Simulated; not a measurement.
# What BeTe (model cell, started as NiAs type) distorts into, part 2 of 3

Aim: this structure of BeTe (model cell, started as NiAs type) is to be tested for unstable modes, and one is followed downhill.

DFT PBEsol, scalar-relativistic, plane waves, PAW; PAW set soft_1.

So far, highest frequency on the path or at a solved wavevector (cm⁻¹): step 2 (phonons on a q mesh) 400. Also lowest frequency on the path (cm⁻¹): step 2 -178.

The structure was built from a prototype and need not be the compound's stable phase.

### Step 5. Energy along the mode, all amplitudes (two of the runs are shown above)

An imaginary frequency means negative curvature, so the energy should fall and then rise again as anharmonic terms take over.

Numbers from this step:

- depth at the lowest point sampled: 27.63 meV/atom
- largest atomic shift at that point: 0.45 Å

Energy from the parent against largest atomic shift:

| largest atomic shift (Å) | energy from the parent (meV/atom) |
| --- | --- |
| 0.000 | 0 |
| 0.040 | -0.444 |
| 0.080 | -1.75 |
| 0.140 | -5.18 |
| 0.220 | -11.8 |
| 0.320 | -20.9 |
| 0.450 | -27.6 |
| 0.600 | -21.0 |

Displacement at unit largest shift by atom:

| atom | x (Å) | y (Å) | z (Å) | size |
| --- | --- | --- | --- | --- |
| Be1 | 0.00 | 0.00 | 1.00 | 1.00 |
| Be2 | 0.00 | 0.00 | 1.00 | 1.00 |
| Te3 | 0.00 | 0.00 | -0.07 | 0.07 |
| Te4 | 0.00 | 0.00 | -0.07 | 0.07 |

The lowest of the steps tried is at 0.45 Å, 27.6 meV/atom below the parent; the bottom of the well need not coincide with a step.

### Step 6. Relaxing from the distorted cell

Starting from the lowest point found, all atoms and the cell are let go, so that strain and other modes of the same symmetry can join in.

input.yaml

```yaml
crystal:
  lattice:
    - [3.8041549245, 3.0095e-06, 0.0]
    - [-1.9020800686, 3.2944932997, 0.0]
    - [0.0, 0.0, 5.9705706209]
  atoms:
    - { symbol: Be, position: [0.0, 0.0, 0.0753696805] }
    - { symbol: Be, position: [0.0, 0.0, 0.5753696805] }
    - { symbol: Te, position: [0.3333333333, 0.6666666667, 0.2446767605] }
    - { symbol: Te, position: [0.6666666667, 0.3333333333, 0.7446767605] }
kpoints:
  mp_grid: { grid: [12, 12, 8] }
hamiltonian:
  xc: pbesol
  pseudopotentials: { kind: paw, paw: { folder: soft_1 }, xc_functional: pbe }
scf:
  occupations: { method: methfessel_paxton, width: 0.2 }
output:
  forces: true
  stress: true
  eigenvalues: true
relax:
  adjacent_minimum: "off"
  f_tol: 0.002
  max_steps: 120
  cell: { stress_tol: 0.03 }
```

The run is started by

```sh
$ dft run input.yaml --threads 4 --pin off --max-ram 10240MiB --backend cpu --events-out ev --progress --plain --runs-dir out
```

Numbers of over 12 decimals in the logs are rounded to 6 here.

The log of the run:

```text
[...]
Crystal: 4 atoms, lattice volume = 74.828 Å³
Basis set: ecut = 420 eV, 1459 PW (Γ), exchange–correlation on 54×54×80 points (8 copies of the dense FFT grid, shifted against one another)
Bands: 22, of which v1, the nominal top of the filled ones, is band 18 counted from 1 (17 counted from 0)
Symmetry: 12 space group operations
[...]
k-points: 95 of 1152 (time reversal used)
[...]
SCF iter   1: F=—  HF=-13983.881368 eV  |F-HF|=—  |Δ(HF+E_count)|=         —  Δρ=2.81e-2  dr2=6.36e-1  ethr=3.10e-3  ⟨swp⟩=6.5  Hψ=10663  notcnv=0
[...]
SCF iter   8: F=-13983.701991 eV  HF=-13983.701991 eV  |F-HF|=4.35e-10  |Δ(HF+E_count)|=   4.52e-8  S|Δr|=    0.00e0  Δρ=3.35e-6  dr2=7.37e-9  ethr=2.78e-10  ⟨swp⟩=7.0  Hψ=9846  notcnv=0
SCF 1 converged in 8 iterations: F = -13983.701991 eV  dr2 = 7.37e-9
[...]
relax step   1: F+E_penalty+E_count = -13983.70199089 eV  Δ(F+E_penalty+E_count) = +0.000e0 eV  max|allowed force component| = 2.480e-2 eV/Å  Δτ_max = 0.0000 Å  P = +3.978 GPa  Ω = 74.828 Å³  (8 SCF iters, dr2 threshold 1.00e-7 eV, accepted)
Crystal: 4 atoms, lattice volume = 82.024 Å³
Basis set: ecut = 420 eV, 1641 PW (Γ), exchange–correlation on 54×54×80 points (8 copies of the dense FFT grid, shifted against one another)
[...]
SCF iter   6: F=-13983.797218 eV  HF=-13983.797218 eV  |F-HF|=3.30e-8  |Δ(HF+E_count)|=   1.70e-6  S|Δr|=    0.00e0  Δρ=1.73e-5  dr2=3.35e-7  ethr=1.11e-9  ⟨swp⟩=5.5  Hψ=11320  notcnv=0
SCF 2 converged in 6 iterations: F = -13983.797218 eV  dr2 = 3.35e-7
relax step   2: F+E_penalty+E_count = -13983.79721767 eV  Δ(F+E_penalty+E_count) = -9.523e-2 eV  max|allowed force component| = 2.650e-1 eV/Å  Δτ_max = 0.0406 Å  P = -0.911 GPa  Ω = 82.024 Å³  energy of the carried Pulay correction = -1.334e-3 eV  (6 SCF iters, dr2 threshold 4.00e-7 eV, accepted)
Crystal: 4 atoms, lattice volume = 83.812 Å³
Basis set: ecut = 420 eV, 1665 PW (Γ), exchange–correlation on 54×54×80 points (8 copies of the dense FFT grid, shifted against one another)
[...]
SCF iter   5: F=-13983.830022 eV  HF=-13983.830022 eV  |F-HF|=1.62e-8  |Δ(HF+E_count)|=   1.51e-7  S|Δr|=    0.00e0  Δρ=1.25e-5  dr2=2.12e-7  ethr=1.11e-9  ⟨swp⟩=7.0  Hψ=10071  notcnv=0
SCF 3 converged in 5 iterations: F = -13983.830022 eV  dr2 = 2.12e-7
[...]
relax step   3: F+E_penalty+E_count = -13983.83002155 eV  Δ(F+E_penalty+E_count) = -3.280e-2 eV  max|allowed force component| = 2.661e-1 eV/Å  Δτ_max = 0.0323 Å  P = -1.005 GPa  Ω = 83.812 Å³  energy of the carried Pulay correction = -1.635e-3 eV  (5 SCF iters, dr2 threshold 4.00e-7 eV, accepted)
[... from here on, the SCF cycles and remarks between the steps are left out ...]
relax step   4: F+E_penalty+E_count = -13983.86107564 eV  Δ(F+E_penalty+E_count) = -3.105e-2 eV  max|allowed force component| = 2.569e-1 eV/Å  Δτ_max = 0.0296 Å  P = -0.948 GPa  Ω = 85.411 Å³  energy of the carried Pulay correction = -1.896e-3 eV  (5 SCF iters, dr2 threshold 4.00e-7 eV, accepted)
relax step   5: F+E_penalty+E_count = -13983.90564374 eV  Δ(F+E_penalty+E_count) = -4.457e-2 eV  max|allowed force component| = 2.264e-1 eV/Å  Δτ_max = 0.0413 Å  P = -0.675 GPa  Ω = 87.528 Å³  energy of the carried Pulay correction = -2.229e-3 eV  (5 SCF iters, dr2 threshold 4.00e-7 eV, accepted)
relax step   6: F+E_penalty+E_count = -13984.00601761 eV  Δ(F+E_penalty+E_count) = -1.004e-1 eV  max|allowed force component| = 8.401e-2 eV/Å  Δτ_max = 0.1045 Å  P = +0.566 GPa  Ω = 92.068 Å³  energy of the carried Pulay correction = -2.900e-3 eV  (5 SCF iters, dr2 threshold 4.00e-7 eV, accepted)
relax step   7: F+E_penalty+E_count = -13984.05109966 eV  Δ(F+E_penalty+E_count) = -4.508e-2 eV  max|allowed force component| = 1.374e-2 eV/Å  Δτ_max = 0.0797 Å  P = +0.454 GPa  Ω = 97.020 Å³  energy of the carried Pulay correction = -3.571e-3 eV  (6 SCF iters, dr2 threshold 4.00e-7 eV, accepted)
relax step   8: F+E_penalty+E_count = -13984.05315001 eV  Δ(F+E_penalty+E_count) = -2.050e-3 eV  max|allowed force component| = 1.257e-2 eV/Å  Δτ_max = 0.0401 Å  P = -0.527 GPa  Ω = 100.166 Å³  energy of the carried Pulay correction = -3.968e-3 eV  (6 SCF iters, dr2 threshold 4.00e-7 eV, accepted)
relax step   9: F+E_penalty+E_count = -13984.05481466 eV  Δ(F+E_penalty+E_count) = -1.665e-3 eV  max|allowed force component| = 4.667e-3 eV/Å  Δτ_max = 0.0010 Å  P = +0.038 GPa  Ω = 99.108 Å³  energy of the carried Pulay correction = -3.837e-3 eV  (4 SCF iters, dr2 threshold 4.00e-7 eV, accepted)
relax step  10: F+E_penalty+E_count = -13984.05481715 eV  Δ(F+E_penalty+E_count) = -2.490e-6 eV  max|allowed force component| = 3.204e-3 eV/Å  Δτ_max = 0.0096 Å  P = -0.001 GPa  Ω = 99.117 Å³  energy of the carried Pulay correction = -3.838e-3 eV  (6 SCF iters, dr2 threshold 1.26e-8 eV, accepted)
relax step  11: F+E_penalty+E_count = -13984.05488908 eV  Δ(F+E_penalty+E_count) = -7.193e-5 eV  max|allowed force component| = 3.016e-4 eV/Å  Δτ_max = 0.0038 Å  P = -0.000 GPa  Ω = 99.115 Å³  energy of the carried Pulay correction = -3.838e-3 eV  (5 SCF iters, dr2 threshold 1.50e-8 eV, accepted)
relax step  12: F+E_penalty+E_count = -13984.08162113 eV  Δ(F+E_penalty+E_count) = -2.673e-2 eV  max|allowed force component| = 2.726e-4 eV/Å  Δτ_max = 0.0000 Å  P = +0.475 GPa  Ω = 99.115 Å³  stress off target by 1.17e0 GPa  SCF on the basis re-selected at this cell (its energy is not comparable with the rows above)  (7 SCF iters)
relax step  13: F+E_penalty+E_count = -13984.09577104 eV  Δ(F+E_penalty+E_count) = -1.415e-2 eV  max|allowed force component| = 6.111e-4 eV/Å  Δτ_max = 0.0250 Å  P = +0.290 GPa  Ω = 101.904 Å³  energy of the carried Pulay correction = -4.403e-4 eV  (5 SCF iters, dr2 threshold 4.00e-7 eV, accepted)
relax step  14: F+E_penalty+E_count = -13984.10627941 eV  Δ(F+E_penalty+E_count) = -1.051e-2 eV  max|allowed force component| = 7.197e-4 eV/Å  Δτ_max = 0.0377 Å  P = +0.045 GPa  Ω = 106.423 Å³  energy of the carried Pulay correction = -1.126e-3 eV  (5 SCF iters, dr2 threshold 4.00e-7 eV, accepted)
relax step  15: F+E_penalty+E_count = -13984.10720360 eV  Δ(F+E_penalty+E_count) = -9.242e-4 eV  max|allowed force component| = 7.360e-4 eV/Å  Δτ_max = 0.0110 Å  P = +0.020 GPa  Ω = 107.977 Å³  energy of the carried Pulay correction = -1.358e-3 eV  (5 SCF iters, dr2 threshold 1.05e-7 eV, accepted)
relax step  16: F+E_penalty+E_count = -13984.10721457 eV  Δ(F+E_penalty+E_count) = -1.097e-5 eV  max|allowed force component| = 4.628e-4 eV/Å  Δτ_max = 0.0032 Å  P = +0.004 GPa  Ω = 108.518 Å³  energy of the carried Pulay correction = -1.438e-3 eV  (5 SCF iters, dr2 threshold 7.66e-9 eV, accepted)
Basis set: ecut = 420 eV, 2151 PW (Γ), exchange–correlation on 54×54×108 points (8 copies of the dense FFT grid, shifted against one another)
[...]
SCF iter   6: F=-13984.108439 eV  HF=-13984.108439 eV  |F-HF|=3.64e-12  |Δ(HF+E_count)|=  1.40e-10  S|Δr|=    0.00e0  Δρ=4.30e-8  dr2=3.61e-12  ethr=1.00e-12  ⟨swp⟩=6.4  Hψ=9397  notcnv=0
SCF 17 converged in 6 iterations: F = -13984.108439 eV  dr2 = 3.61e-12
relax step  17: F+E_penalty+E_count = -13984.10843877 eV  Δ(F+E_penalty+E_count) = -1.224e-3 eV  max|allowed force component| = 4.033e-4 eV/Å  Δτ_max = 0.0000 Å  P = +0.000 GPa  Ω = 108.518 Å³  stress off target by 3.81e-3 GPa  SCF on the basis re-selected at this cell (its energy is not comparable with the rows above)  (6 SCF iters)
[...]
SCF converged after 6 iterations
[...]
Free energy (F): -13984.108439 eV
[...]
Internal energy: -13984.108439 eV  (E = F + TS)
E sigma→0 (E₀):  -13984.108439 eV
Fermi energy:    5.391858 eV
Step filling:    the computed levels leave a gap of 1.6164 eV = 8.1 smearing widths at the electron count; against every level under it full and every level over it empty, smearing changes F+E_penalty+E_count by +4.60e-8 meV and its σ→0 estimate by -3.51e-7 meV
[...]
--- Forces (eV/Å), atoms counted from 1 ---
  atom   1  Be    -0.00000000     0.00000000    -0.00040304
  atom   2  Be     0.00000000    -0.00000000    -0.00040304
  atom   3  Te    -0.00000000     0.00000000     0.00040354
  atom   4  Te     0.00000000    -0.00000000     0.00040354
  max |Σ_I F_I| component: 9.86e-7 eV/Å
--- Stress (GPa, compression-positive) ---
       -0.001228       0.000000      -0.000000
        0.000000      -0.001228      -0.000000
       -0.000000      -0.000000       0.003813
  P = ⅓ Tr σ = 0.0005 GPa (0.005 kbar)
--- Band table (eV; the first three rows and the last of 95) ---
  k-point 0: bands = [... 14 lower, 4.0104, 4.0104, 4.0173, 4.0173, 7.8378, 8.6843, 9.2941, 9.2941]
  k-point 1: bands = [... 14 lower, 4.0108, 4.0108, 4.0173, 4.0173, 7.9572, 8.6785, 9.2951, 9.2951]
  k-point 2: bands = [... 14 lower, 4.0120, 4.0120, 4.0170, 4.0170, 8.2028, 8.6587, 9.2995, 9.2995]
  k-point 94: bands = [... 14 lower, 0.8750, 0.8750, 4.3947, 4.3947, 7.3044, 7.3044, 10.0808, 10.0808]
--- Relaxed structure (15 steps of the walk, 15 accepted, 2 SCFs on fresh bases) ---
  F+E_penalty+E_count = -13984.10843877 eV   max|allowed force component| = 4.033e-4 eV/Å   (the final SCF, on the basis selected at the relaxed cell)
  cell:  # Å, volume = 108.5183 Å³
    - [3.991811, 3.157984436209372e-6, 7.731633654358046e-17]
    - [-1.995908, 3.457008, -3.735609371872504e-17]
    - [1.2134696129609822e-16, 2.35982898863983e-18, 7.863802]
  atoms:
    - { symbol: Be, position: [6.4248652569348516e-18, 0, 0.149114] }
    - { symbol: Be, position: [6.424865256935008e-18, 0, 0.649114] }
    - { symbol: Te, position: [0.333333, 0.666667, 0.170933] }
    - { symbol: Te, position: [0.666667, 0.333333, 0.670933] }
```

The job ended after 79 s (4 threads of Arm Neoverse V1, shared host; peak memory 0.52 GiB).

Relaxation path:

| step | energy less that of the first step (eV) | largest force component (eV/Å) | pressure (GPa) | volume (Å³) |
| --- | --- | --- | --- | --- |
| 1 | 0.0000 | 0.0248 | 3.98 | 74.83 |
| 2 | -0.0952 | 0.2650 | -0.91 | 82.02 |
| 3 | -0.1280 | 0.2661 | -1.01 | 83.81 |
| 4 | -0.1591 | 0.2569 | -0.95 | 85.41 |
| 5 | -0.2037 | 0.2264 | -0.68 | 87.53 |
| 6 | -0.3040 | 0.0840 | 0.57 | 92.07 |
| 7 | -0.3491 | 0.0137 | 0.45 | 97.02 |
| 8 | -0.3512 | 0.0126 | -0.53 | 100.17 |
| 9 | -0.3528 | 0.0047 | 0.04 | 99.11 |
| 10 | -0.3528 | 0.0032 | 0.00 | 99.12 |
| 11 | -0.3529 | 0.0003 | 0.00 | 99.12 |
| 12* | -0.3796 | 0.0003 | 0.48 | 99.12 |
| 13 | -0.3938 | 0.0006 | 0.29 | 101.90 |
| 14 | -0.4043 | 0.0007 | 0.04 | 106.42 |
| 15 | -0.4052 | 0.0007 | 0.02 | 107.98 |
| 16 | -0.4052 | 0.0005 | 0.00 | 108.52 |
| 17* | -0.4064 | 0.0004 | 0.00 | 108.52 |

Relaxation steps marked * repeat the geometry before them on a plane-wave basis chosen anew for their cell, so energy and pressure can jump there.

Forces are held to the 12 operations that the run works with; a distortion that breaks them can't arise in this run.

| cell as run | before | after | change |
| --- | --- | --- | --- |
| a (Å) | 3.804 | 3.992 | +4.9 % |
| b (Å) | 3.804 | 3.992 | +4.9 % |
| c (Å) | 5.971 | 7.864 | +31.7 % |
| volume (Å³/atom) | 18.71 | 27.13 | +45.0 % |

The atoms that moved most (Å, as changes of fractional coordinates times the final cell):

| atom | dx | dy | dz | length |
| --- | --- | --- | --- | --- |
| Te4 | 0.000 | 0.000 | -0.580 | 0.580 |
| Be2 | 0.000 | 0.000 | 0.580 | 0.580 |
| Be1 | 0.000 | 0.000 | 0.580 | 0.580 |
| Te3 | 0.000 | 0.000 | -0.580 | 0.580 |

Final coordinates:

```xyz
4
Lattice="3.9918 0.0000 0.0000 -1.9959 3.4570 0.0000 0.0000 0.0000 7.8638" Properties=species:S:1:pos:R:3 pbc="T T T"
Be    0.0000    0.0000    1.1726
Be    0.0000    0.0000    5.1045
Te    0.0000    2.3047    1.3442
Te    1.9959    1.1523    5.2761
```

Numbers from this step:

| Item | Value |
| --- | --- |
| pressure | 4.52e-4 GPa |
| volume per atom | 27.13 Å³ |
| gap on the k-mesh | 1.616 eV |

The distorted start has space group P6_3mc; the relaxation ends in P6_3mc.

### Step 7. The new phase in its own primitive cell

The relaxed structure is symmetrised, reduced to its primitive cell and relaxed tightly, as its phonons need.

input.yaml, the sections that differ from step 6:

```yaml
crystal:
  lattice:
    - [3.9918108551, 0.0, 0.0]
    - [-1.9959054276, 3.4570096076, 0.0]
    - [0.0, 0.0, 7.8638019262]
  atoms:
    - { symbol: Be, position: [0.0, 0.0, 0.1491136216] }
    - { symbol: Be, position: [0.0, 0.0, 0.6491136216] }
    - { symbol: Te, position: [0.3333333333, 0.6666666667, 0.1709328194] }
    - { symbol: Te, position: [0.6666666667, 0.3333333333, 0.6709328194] }
kpoints:
  mp_grid: { grid: [9, 9, 4] }
scf:
  occupations: { method: fixed }
relax:
  adjacent_minimum: "off"
  f_tol: 0.001
  max_steps: 60
  cell: { stress_tol: 0.01 }
# hamiltonian, output: as in step 6
```

The log of the run:

```text
[...]
Crystal: 4 atoms, lattice volume = 108.518 Å³
Basis set: ecut = 420 eV, 2151 PW (Γ), exchange–correlation on 54×54×108 points (8 copies of the dense FFT grid, shifted against one another)
Bands: 22, of which v1, the nominal top of the filled ones, is band 18 counted from 1 (17 counted from 0)
Symmetry: 12 space group operations
[...]
--- Relaxed structure (1 steps of the walk, 1 accepted, 1 SCFs on fresh bases) ---
[...]
cell:  # Å, volume = 108.5183 Å³
    - [3.991811, 2.8867388403880428e-11, 0.0]
    - [-1.995905, 3.457010, 0.0]
    - [0.0, 0.0, 7.8638019262]
  atoms:
    - { symbol: Be, position: [0.0, 0.0, 0.149114] }
    - { symbol: Be, position: [0.0, 0.0, 0.649114] }
    - { symbol: Te, position: [0.333333, 0.666667, 0.170933] }
    - { symbol: Te, position: [0.666667, 0.333333, 0.670933] }
[key lines of the parts left out:]
SCF converged after 9 iterations
Free energy (F): -13984.108268 eV
Fermi energy:    4.568737 eV
P = ⅓ Tr σ = 0.0010 GPa (0.010 kbar)
```

Run time: 5.5 s. Hardware: 4 threads; peak memory 0.38 GiB.

Little changed from the start: no atom moved by 0.005 Å and no cell edge by 0.1 %.

This step gave:

```
pressure           : 9.57e-4 GPa
gap on the k-mesh  : 1.604 eV
direct gap on mesh : 1.963 eV
```

The largest force component left is 0.35 meV/Å and the pressure is 0.001 GPa, within the tolerances set. The cell now holds 27.13 Å³/atom.

[end of part 2 of 3]

[Logs are printed without paths, hosts, clocks, repeated set-up lines and the standing remarks that a program may print on its own settings, such as how far it seeks lower states.]

[Hosts, paths, dates, database ids (printed as entryN), source tags and the programs' standing remarks are cut or masked in the printed files.]
